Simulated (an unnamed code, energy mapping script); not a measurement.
# EuZn2P2: J from the energies of magnetic orders, part 2 of 3

How strongly do the moments of EuZn2P2 couple under PBEsol+U (1.5 eV)? The plan is to run several orders and fit a Heisenberg model.

PBEsol with U = 1.5 eV on Eu f, ortho-atomic projectors; plane waves, U on orthogonalised atomic orbitals unless named otherwise, collinear spin, no spin–orbit coupling.

So far. Step 4 (Run 1 (parallel; cell A, 10 atoms)): The run ends ferromagnetic.

## (5) Compensated +− start in cell A (10 atoms)

This order reverses 4 of the 6 neighbours at 4.06 Å, 0 of the 2 neighbours at 6.91 Å and 8 of the 12 neighbours at 8.02 Å, counted for an average magnetic atom.

File input.yaml:

```yaml
crystal:
  lattice:
    - [-4.064188119, 0.0, 0.0]
    - [0.0, 0.0, -6.91072704]
    - [-1.0e-09, -7.039380312, 0.0]
  atoms:
    - { symbol: Eu, position: [0.5, 0.0, 0.5], spin: 7.0 }
    - { symbol: Eu, position: [0.0, 0.0, 0.0], spin: -7.0 }
    - { symbol: Zn, position: [0.0, 0.63405857, 0.333333334] }
    - { symbol: Zn, position: [0.499999999, 0.63405857, 0.833333334] }
    - { symbol: Zn, position: [0.500000001, 0.36594143, 0.166666666] }
    - { symbol: Zn, position: [0.0, 0.36594143, 0.666666666] }
    - { symbol: P, position: [0.0, 0.27023382, 0.333333334] }
    - { symbol: P, position: [0.499999999, 0.27023382, 0.833333334] }
    - { symbol: P, position: [0.500000001, 0.72976618, 0.166666666] }
    - { symbol: P, position: [0.0, 0.72976618, 0.666666666] }
magnetization:
  spin_polarized: true
kpoints:
  mp_grid: { grid: [7, 4, 4] }
hamiltonian:
  xc: pbesol
  hubbard:
    sites:
      - { species: Eu, l: f, u_eff: 1.5 }
      - { site: 0, l: f, u_eff: 1.5, starting_ns: [{ spin: up, occupation_matrix: eu1_major }, { spin: down, occupation_matrix: eu1_minor }] }
      - { site: 1, l: f, u_eff: 1.5, starting_ns: [{ spin: up, occupation_matrix: eu1_minor }, { spin: down, occupation_matrix: eu1_major }] }
    projectors: ortho-atomic
    occupation_matrices:
      eu1_major:
        matrix:
          - [0.984, 0.0, 0.0, 0.0, 0.0, 0.0, 0.003]
          - [0.0, 0.972, 0.0, 0.0, -0.011, 0.0, 0.0]
          - [0.0, 0.0, 0.972, -0.011, 0.0, 0.0, 0.0]
          - [0.0, 0.0, -0.011, 0.971, 0.0, 0.0, 0.0]
          - [0.0, -0.011, 0.0, 0.0, 0.971, 0.0, 0.0]
          - [0.0, 0.0, 0.0, 0.0, 0.0, 0.982, 0.0]
          - [0.003, 0.0, 0.0, 0.0, 0.0, 0.0, 0.971]
      eu1_minor:
        matrix:
          - [0.003, 0.0, 0.0, 0.0, 0.0, 0.0, -0.002]
          - [0.0, 0.003, 0.0, 0.0, 0.001, 0.0, 0.0]
          - [0.0, 0.0, 0.003, 0.001, 0.0, 0.0, 0.0]
          - [0.0, 0.0, 0.001, 0.005, 0.0, 0.0, 0.0]
          - [0.0, 0.001, 0.0, 0.0, 0.005, 0.0, 0.0]
          - [0.0, 0.0, 0.0, 0.0, 0.0, 0.002, 0.0]
          - [-0.002, 0.0, 0.0, 0.0, 0.0, 0.0, 0.003]
scf:
  occupations: { method: fermi_dirac, width: 0.1 }
output:
  eigenvalues: true
  write_density: true
  write_potential: true
  elf: true
  volumetric_format: npy
```

On the command line:

```console
> dft run input.yaml --threads 4 --pin off --max-ram 8192MiB --backend cpu --events-out ev --progress --plain --runs-dir out
```

Numbers of over 12 decimals in the logs are rounded to 6 here.

Log:

```text
[...]
Crystal: 10 atoms, lattice volume = 197.712 Å³
Basis set: ecut = 420 eV, 3889 PW (Γ)
Bands: 70, of which v1, the nominal top of the filled ones, is band 51 counted from 1 (50 counted from 0)
Symmetry: 4 space group operations
[...]
k-points: 40 of 112
[...]
Starting moments: Σ|m| = 14 μB on 2 of 10 sites
Starting magnetic order: antiferromagnet; a translation exchanges its spin sublattices: spin-degenerate at every k-point
[...]
SCF iter   1: F=—  HF=-33419.475078 eV  |F-HF|=—  |Δ(HF+E_count)|=         —  Δρ=1.83e-1 (↑1.83e-1 ↓1.83e-1)  dr2=1.99e1  dr2_m=5.83e1  M=0.000 μB ∫|m|=14.744 μB  β_m=1.00  ethr=3.10e-3  ⟨swp⟩=7.8  Hψ=13654  notcnv=0
[...]
spin=Collinear: Resta preconditioning applied to the charge; magnetization (m = ρ↑ − ρ↓) channel mixes plain (no charge-response kernel on spin).
SCF iter   2: F=—  HF=-33405.043819 eV  |F-HF|=—  |Δ(HF+E_count)|=    1.44e1  Δρ=2.80e-2 (↑2.80e-2 ↓2.80e-2)  dr2=5.01e0  dr2_m=9.09e-1  M=0.000 μB ∫|m|=14.355 μB  β_m=1.00  ethr=3.10e-3  ⟨swp⟩=4.0  Hψ=9127  notcnv=0  defer=50
[...]
SCF iter  21: F=-33419.829008 eV  HF=-33419.829008 eV  |F-HF|=7.99e-9  |Δ(HF+E_count)|=   2.09e-7  Δρ=9.54e-7 (↑9.54e-7 ↓9.54e-7)  dr2=9.75e-9  dr2_m=2.15e-10  M=0.000 μB ∫|m|=14.011 μB  ethr=3.35e-11  ⟨swp⟩=1.7  Hψ=7818  notcnv=0
SCF 1 converged in 21 iterations: F = -33419.829008 eV  dr2 = 9.75e-9
[...]
SCF converged after 21 iterations
[...]
Magnetization: 0.0000 μB (51.0000 up, 51.0000 down)
Absolute magnetization: 14.0158 μB (∫|ρ↑−ρ↓|, with the PAW one-centre terms)
[...]
Per-site moments (μB) at R_I (Å): [(6.751609, 1.237051), (-6.751609, 1.237051), (0.00145972, 1.005632), (-0.00145972, 1.005632), (-0.00145972, 1.005632), (0.00145972, 1.005632), (-0.00524772, 1.005632), (0.00524772, 1.005632), (0.00524772, 1.005632), (-0.00524772, 1.005632)]
Free energy (F): -33419.829008 eV
[...]
Internal energy: -33419.744150 eV  (E = F + TS)
E sigma→0 (E₀):  -33419.786579 eV
Entropy (-TS):   -0.084858 eV (-8.486 meV/atom)
Fermi energy:    10.258760 eV
[...]
--- Specified on-site occupations, and those of the state reported ---
  electrons in the specified blocks: 13.6940 specified, 13.7252 found
[...]
--- Band table (eV; the first three rows and the last of 80) ---
  k-point 0 ↑: bands = [... 47 lower, 9.7593, 10.0622, 10.1499, 10.1722, 10.2002, 10.6934, 11.0847, 11.6350, ... 15 higher]
  k-point 1 ↑: bands = [... 47 lower, 9.7658, 9.8119, 9.9541, 9.9843, 10.3647, 11.2342, 11.3732, 12.2689, ... 15 higher]
  k-point 2 ↑: bands = [... 47 lower, 9.7485, 9.7635, 9.8883, 9.8900, 10.6872, 11.0163, 11.9112, 12.2547, ... 15 higher]
  k-point 39 ↓: bands = [... 47 lower, 9.7775, 9.8134, 9.8170, 9.8374, 10.4447, 10.4574, 11.5319, 11.5838, ... 15 higher]
Occupation matrices written to <dir>
```

Elapsed: 27 s, on 4 threads of Arm Neoverse V2, shared host; peak memory 1.3 GiB.

Spin moment in the sphere by atom:

| atom | spin moment in the sphere (μB) |
| --- | --- |
| Eu1 | 6.75 |
| Eu2 | -6.75 |
| Zn3 | 0.00 |
| Zn4 | 0.00 |
| Zn5 | 0.00 |
| Zn6 | 0.00 |
| P7 | -0.01 |
| P8 | 0.01 |
| P9 | 0.01 |
| P10 | -0.01 |

The run ends antiferromagnetic, 21.09 meV a magnetic atom above the parallel order of its cell (energies taken at zero occupation width, not the printed F).

Spin density in the bc plane at fractional x = 0.000, with atoms of Eu and Zn and P within 0.2 Å of it.

Ten even steps from '0' (-14 e/Å³) to '9' (0 e/Å³), each cell a mean:
```
3799999999999999995
8999999999999999999
9999999999999999999
9999999999999999999
9999999999999999999
9999999999999999999
9999999999999999999
9999999999999999999
9999999999999999999
9999999999999999999
9999999999999999999
9999999999999999999
9999999999999999999
9999999999999999999
9999999999999999999
9999999999999999999
9999999999999999999
6899999999999999997
0699999999999999983
```
Columns run along b (6.9 Å), rows up along c (7.0 Å). Atoms in or near the plane, at fractional coordinates: Eu at (0.00, 0.00), Zn at (0.63, 0.33), Zn at (0.37, 0.67), P at (0.27, 0.33), P at (0.73, 0.67).

ELF in the bc plane at fractional x = 0.000, with atoms of Eu and Zn and P within 0.2 Å of it. It is the smooth field of the valence electrons, not physical close to the nuclei.

Ten even steps from '0' (0.00) to '9' (0.85), each cell a mean:
```
3883000000000001586
9851011100012221379
6410122111135664235
1001222222367888621
1012221012488668973
2112210002487006996
2112210001497005996
1112220012489669984
1135532222368999862
1368997542223577631
2589999863211223311
3799414973100022211
4898102873100022211
2699525873100122110
1269988852211222100
3225787531112221012
8731243210011110157
7972011000000000488
0783000000000001683
```
Columns run along b (6.9 Å), rows up along c (7.0 Å). Atoms in or near the plane, at fractional coordinates: Eu at (0.00, 0.00), Zn at (0.63, 0.33), Zn at (0.37, 0.67), P at (0.27, 0.33), P at (0.73, 0.67).

## (6) Order 3: parallel, cell B of 10 atoms

A new cell needs its own zero of energy.

This run holds the same structure in another cell (b 6.911 → 4.064 Å, c 7.039 → 13.821 Å, γ 90.0 → 120.0°).

File input.yaml:

```yaml
crystal:
  lattice:
    - [4.064188119, 0.0, 0.0]
    - [-2.032094059, 3.519690156, 0.0]
    - [0.0, 0.0, 13.82145408]
  atoms:
    - { symbol: Eu, position: [0.0, 0.0, 0.0], spin: 7.0 }
    - { symbol: Eu, position: [0.0, 0.0, 0.5], spin: 7.0 }
    - { symbol: Zn, position: [0.666666667, 0.333333333, 0.182970715] }
    - { symbol: Zn, position: [0.666666667, 0.333333333, 0.682970715] }
    - { symbol: Zn, position: [0.333333333, 0.666666667, 0.317029285] }
    - { symbol: Zn, position: [0.333333333, 0.666666667, 0.817029285] }
    - { symbol: P, position: [0.666666667, 0.333333333, 0.36488309] }
    - { symbol: P, position: [0.666666667, 0.333333333, 0.86488309] }
    - { symbol: P, position: [0.333333333, 0.666666667, 0.13511691] }
    - { symbol: P, position: [0.333333333, 0.666666667, 0.63511691] }
magnetization:
  spin_polarized: true
kpoints:
  mp_grid: { grid: [8, 8, 2] }
hamiltonian:
  xc: pbesol
  hubbard:
    sites:
      - { species: Eu, l: f, u_eff: 1.5 }
      - { site: 0, l: f, u_eff: 1.5, starting_ns: [{ spin: up, occupation_matrix: eu1_major }, { spin: down, occupation_matrix: eu1_minor }] }
      - { site: 1, l: f, u_eff: 1.5, starting_ns: [{ spin: up, occupation_matrix: eu1_major }, { spin: down, occupation_matrix: eu1_minor }] }
    projectors: ortho-atomic
    occupation_matrices:
      eu1_major:
        matrix:
          - [0.984, 0.0, 0.0, 0.0, 0.0, 0.0, 0.003]
          - [0.0, 0.972, 0.0, 0.0, -0.011, 0.0, 0.0]
          - [0.0, 0.0, 0.972, -0.011, 0.0, 0.0, 0.0]
          - [0.0, 0.0, -0.011, 0.971, 0.0, 0.0, 0.0]
          - [0.0, -0.011, 0.0, 0.0, 0.971, 0.0, 0.0]
          - [0.0, 0.0, 0.0, 0.0, 0.0, 0.982, 0.0]
          - [0.003, 0.0, 0.0, 0.0, 0.0, 0.0, 0.971]
      eu1_minor:
        matrix:
          - [0.003, 0.0, 0.0, 0.0, 0.0, 0.0, -0.002]
          - [0.0, 0.003, 0.0, 0.0, 0.001, 0.0, 0.0]
          - [0.0, 0.0, 0.003, 0.001, 0.0, 0.0, 0.0]
          - [0.0, 0.0, 0.001, 0.005, 0.0, 0.0, 0.0]
          - [0.0, 0.001, 0.0, 0.0, 0.005, 0.0, 0.0]
          - [0.0, 0.0, 0.0, 0.0, 0.0, 0.002, 0.0]
          - [-0.002, 0.0, 0.0, 0.0, 0.0, 0.0, 0.003]
scf:
  occupations: { method: fermi_dirac, width: 0.1 }
output:
  eigenvalues: true
```

Log:

```text
[...]
Crystal: 10 atoms, lattice volume = 197.712 Å³
Basis set: ecut = 420 eV, 3863 PW (Γ)
Bands: 70, of which v1, the nominal top of the filled ones, is band 51 counted from 1 (50 counted from 0)
Symmetry: 24 space group operations
[...]
k-points: 20 of 128
[...]
Starting moments: Σ|m| = 14 μB on 2 of 10 sites
[...]
k-point 0 ↑: bands = [... 47 lower, 9.6275, 9.6340, 9.6340, 9.6834, 9.7259, 9.7259, 9.9501, 9.9501, ... 15 higher]
  k-point 1 ↑: bands = [... 47 lower, 9.6309, 9.6309, 9.6309, 9.7259, 9.7259, 9.7413, 9.7413, 10.1189, ... 15 higher]
  k-point 2 ↑: bands = [... 47 lower, 9.6364, 9.6406, 9.6412, 9.6835, 9.7200, 9.7203, 9.7237, 9.8219, ... 15 higher]
  k-point 19 ↓: bands = [... 47 lower, 12.5465, 13.5713, 13.5713, 13.6981, 13.6981, 14.0322, 14.0322, 14.7699, ... 15 higher]
Occupation matrices written to <dir>
[key lines of the parts left out:]
SCF converged after 20 iterations
Magnetization: 13.9714 μB (57.9857 up, 44.0143 down)
Free energy (F): -33419.868502 eV
Fermi energy:    10.218122 eV
```

Wall time 16 s (4 threads); peak memory 1 GiB.

The run ends ferromagnetic. For each magnetic atom its energy differs from the parallel run of the first cell by 0.14 meV, an error that one common reference would have brought in.

## (7) Run 4 (compensated +−; cell B, 10 atoms)

This order reverses 0 of the 6 neighbours at 4.06 Å, 2 of the 2 neighbours at 6.91 Å and 12 of the 12 neighbours at 8.02 Å, counted for an average magnetic atom.

input.yaml: that of step 6 with these lines changed.

```diff
@@ -7,3 +7,3 @@
     - { symbol: Eu, position: [0.0, 0.0, 0.0], spin: 7.0 }
-    - { symbol: Eu, position: [0.0, 0.0, 0.5], spin: 7.0 }
+    - { symbol: Eu, position: [0.0, 0.0, 0.5], spin: -7.0 }
     - { symbol: Zn, position: [0.666666667, 0.333333333, 0.182970715] }
@@ -26,3 +26,3 @@
       - { site: 0, l: f, u_eff: 1.5, starting_ns: [{ spin: up, occupation_matrix: eu1_major }, { spin: down, occupation_matrix: eu1_minor }] }
-      - { site: 1, l: f, u_eff: 1.5, starting_ns: [{ spin: up, occupation_matrix: eu1_major }, { spin: down, occupation_matrix: eu1_minor }] }
+      - { site: 1, l: f, u_eff: 1.5, starting_ns: [{ spin: up, occupation_matrix: eu1_minor }, { spin: down, occupation_matrix: eu1_major }] }
     projectors: ortho-atomic
```

Log:

```text
[...]
Crystal: 10 atoms, lattice volume = 197.712 Å³
Basis set: ecut = 420 eV, 3863 PW (Γ)
Bands: 70, of which v1, the nominal top of the filled ones, is band 51 counted from 1 (50 counted from 0)
Symmetry: 12 space group operations
[...]
k-points: 20 of 128
[...]
Starting moments: Σ|m| = 14 μB on 2 of 10 sites
[...]
k-point 1 ↑: bands = [... 47 lower, 9.7366, 9.7695, 10.1379, 10.1379, 10.3986, 10.5948, 11.6367, 11.8348, ... 15 higher]
  k-point 2 ↑: bands = [... 47 lower, 9.7350, 9.7837, 9.9022, 9.9906, 11.0572, 11.2589, 11.3833, 12.1001, ... 15 higher]
  k-point 19 ↓: bands = [... 47 lower, 9.6490, 9.6821, 9.6883, 9.7281, 11.7278, 11.9265, 12.3150, 12.4666, ... 15 higher]
Occupation matrices written to <dir>
[key lines of the parts left out:]
SCF converged after 17 iterations
Magnetization: 0.0000 μB (51.0000 up, 51.0000 down)
Free energy (F): -33419.861777 eV
Fermi energy:    10.222605 eV
```

Wall time 8 s (4 threads); peak memory 0.96 GiB; 31 s of CPU time.

The run ends antiferromagnetic, 3.90 meV a magnetic atom above the parallel order of its cell (energies taken at zero occupation width, not the printed F).

## (8) Order 5: parallel, cell C of 10 atoms

The parallel order again, as the reference for this cell.

This run holds the same structure in another cell (b 4.064 → 7.039 Å, c 13.821 → 8.017 Å, α 90.0 → 116.0°, β 90.0 → 104.7°, γ 120.0 → 90.0°).

File input.yaml:

```yaml
crystal:
  lattice:
    - [-4.064188119, 0.0, 0.0]
    - [1.0e-09, 7.039380312, 0.0]
    - [2.032094059, -3.519690156, -6.91072704]
  atoms:
    - { symbol: Eu, position: [0.0, 0.0, 0.0], spin: 7.0 }
    - { symbol: Eu, position: [0.5, 0.5, 0.0], spin: 7.0 }
    - { symbol: Zn, position: [0.317029284, 0.983695951, 0.63405857] }
    - { symbol: Zn, position: [0.817029285, 0.483695952, 0.63405857] }
    - { symbol: Zn, position: [0.682970716, 0.016304049, 0.36594143] }
    - { symbol: Zn, position: [0.182970715, 0.516304048, 0.36594143] }
    - { symbol: P, position: [0.13511691, 0.801783576, 0.27023382] }
    - { symbol: P, position: [0.63511691, 0.301783577, 0.27023382] }
    - { symbol: P, position: [0.86488309, 0.198216424, 0.72976618] }
    - { symbol: P, position: [0.36488309, 0.698216423, 0.72976618] }
magnetization:
  spin_polarized: true
kpoints:
  mp_grid: { grid: [7, 5, 7] }
hamiltonian:
  xc: pbesol
  hubbard:
    sites:
      - { species: Eu, l: f, u_eff: 1.5 }
      - { site: 0, l: f, u_eff: 1.5, starting_ns: [{ spin: up, occupation_matrix: eu1_major }, { spin: down, occupation_matrix: eu1_minor }] }
      - { site: 1, l: f, u_eff: 1.5, starting_ns: [{ spin: up, occupation_matrix: eu1_major }, { spin: down, occupation_matrix: eu1_minor }] }
    projectors: ortho-atomic
    occupation_matrices:
      eu1_major:
        matrix:
          - [0.984, 0.0, 0.0, 0.0, 0.0, 0.0, 0.003]
          - [0.0, 0.972, 0.0, 0.0, -0.011, 0.0, 0.0]
          - [0.0, 0.0, 0.972, -0.011, 0.0, 0.0, 0.0]
          - [0.0, 0.0, -0.011, 0.971, 0.0, 0.0, 0.0]
          - [0.0, -0.011, 0.0, 0.0, 0.971, 0.0, 0.0]
          - [0.0, 0.0, 0.0, 0.0, 0.0, 0.982, 0.0]
          - [0.003, 0.0, 0.0, 0.0, 0.0, 0.0, 0.971]
      eu1_minor:
        matrix:
          - [0.003, 0.0, 0.0, 0.0, 0.0, 0.0, -0.002]
          - [0.0, 0.003, 0.0, 0.0, 0.001, 0.0, 0.0]
          - [0.0, 0.0, 0.003, 0.001, 0.0, 0.0, 0.0]
          - [0.0, 0.0, 0.001, 0.005, 0.0, 0.0, 0.0]
          - [0.0, 0.001, 0.0, 0.0, 0.005, 0.0, 0.0]
          - [0.0, 0.0, 0.0, 0.0, 0.0, 0.002, 0.0]
          - [-0.002, 0.0, 0.0, 0.0, 0.0, 0.0, 0.003]
scf:
  occupations: { method: fermi_dirac, width: 0.1 }
output:
  eigenvalues: true
```

Log:

```text
[...]
Crystal: 10 atoms, lattice volume = 197.712 Å³
Basis set: ecut = 420 eV, 3899 PW (Γ)
Bands: 70, of which v1, the nominal top of the filled ones, is band 51 counted from 1 (50 counted from 0)
Symmetry: 8 space group operations
[...]
k-points: 72 of 245
[...]
Starting moments: Σ|m| = 14 μB on 2 of 10 sites
[...]
k-point 0 ↑: bands = [... 47 lower, 9.6335, 9.6341, 9.6641, 9.6700, 9.6805, 9.7331, 9.8756, 9.9439, ... 15 higher]
  k-point 1 ↑: bands = [... 47 lower, 9.6348, 9.6354, 9.6531, 9.6699, 9.6701, 9.7331, 9.7809, 9.8790, ... 15 higher]
  k-point 2 ↑: bands = [... 47 lower, 9.6188, 9.6377, 9.6383, 9.6679, 9.6701, 9.7251, 9.7331, 9.7445, ... 15 higher]
  k-point 71 ↓: bands = [... 47 lower, 12.0786, 12.3491, 12.4657, 13.3041, 13.4002, 13.9700, 14.4268, 15.0148, ... 15 higher]
Occupation matrices written to <dir>
[key lines of the parts left out:]
SCF converged after 18 iterations
Magnetization: 13.9731 μB (57.9866 up, 44.0134 down)
Free energy (F): -33419.868459 eV
Fermi energy:    10.230504 eV
```

Wall time 67 s (4 threads); peak memory 1.9 GiB; 4.2 min of CPU time.

The run ends ferromagnetic. For each magnetic atom its energy differs from the parallel run of the first cell by -0.76 meV, an error that one common reference would have brought in.

## (9) Compensated +− start in cell C (10 atoms)

This order reverses 4 of the 6 neighbours at 4.06 Å, 2 of the 2 neighbours at 6.91 Å and 4 of the 12 neighbours at 8.02 Å, counted for an average magnetic atom.

input.yaml: that of step 8 with these lines changed.

```diff
@@ -7,3 +7,3 @@
     - { symbol: Eu, position: [0.0, 0.0, 0.0], spin: 7.0 }
-    - { symbol: Eu, position: [0.5, 0.5, 0.0], spin: 7.0 }
+    - { symbol: Eu, position: [0.5, 0.5, 0.0], spin: -7.0 }
     - { symbol: Zn, position: [0.317029284, 0.983695951, 0.63405857] }
@@ -26,3 +26,3 @@
       - { site: 0, l: f, u_eff: 1.5, starting_ns: [{ spin: up, occupation_matrix: eu1_major }, { spin: down, occupation_matrix: eu1_minor }] }
-      - { site: 1, l: f, u_eff: 1.5, starting_ns: [{ spin: up, occupation_matrix: eu1_major }, { spin: down, occupation_matrix: eu1_minor }] }
+      - { site: 1, l: f, u_eff: 1.5, starting_ns: [{ spin: up, occupation_matrix: eu1_minor }, { spin: down, occupation_matrix: eu1_major }] }
     projectors: ortho-atomic
```

Log:

```text
[...]
Crystal: 10 atoms, lattice volume = 197.712 Å³
Basis set: ecut = 420 eV, 3899 PW (Γ)
Bands: 70, of which v1, the nominal top of the filled ones, is band 51 counted from 1 (50 counted from 0)
Symmetry: 4 space group operations
[...]
k-points: 72 of 245
[...]
Starting moments: Σ|m| = 14 μB on 2 of 10 sites
[...]
k-point 1 ↑: bands = [... 47 lower, 9.7920, 9.8558, 10.0756, 10.1167, 10.3433, 10.5922, 11.6454, 11.6931, ... 15 higher]
  k-point 2 ↑: bands = [... 47 lower, 9.7450, 9.7715, 9.9476, 9.9797, 10.2800, 10.4964, 11.7735, 12.1868, ... 15 higher]
  k-point 71 ↓: bands = [... 47 lower, 9.7165, 9.7437, 9.7930, 9.8224, 10.3929, 10.7162, 11.8345, 12.0246, ... 15 higher]
Occupation matrices written to <dir>
[key lines of the parts left out:]
SCF converged after 21 iterations
Magnetization: -0.0000 μB (51.0000 up, 51.0000 down)
Free energy (F): -33419.830191 eV
Fermi energy:    10.255820 eV
```

The job ended after 75 s (4 threads; peak memory 1.9 GiB; 4.9 min of CPU time).

The run ends antiferromagnetic, 21.14 meV a magnetic atom above the parallel order of its cell (energies taken at zero occupation width, not the printed F).

(Continued in part 3 of 3.)

[Logs and program files are shortened in this print: banners, set-up blocks, solver, clock and traceback lines can be left out without a mark of their own.]

[Logs are printed without paths, hosts, clocks, repeated set-up lines and the standing remarks that a program may print on its own settings, such as how far it seeks lower states.]

[Hosts, paths, dates, database ids (printed as entryN), source tags and the programs' standing remarks are cut or masked in the printed files.]

[Where a cell is said to come from a database of computed structures, the database is the Materials Project.]
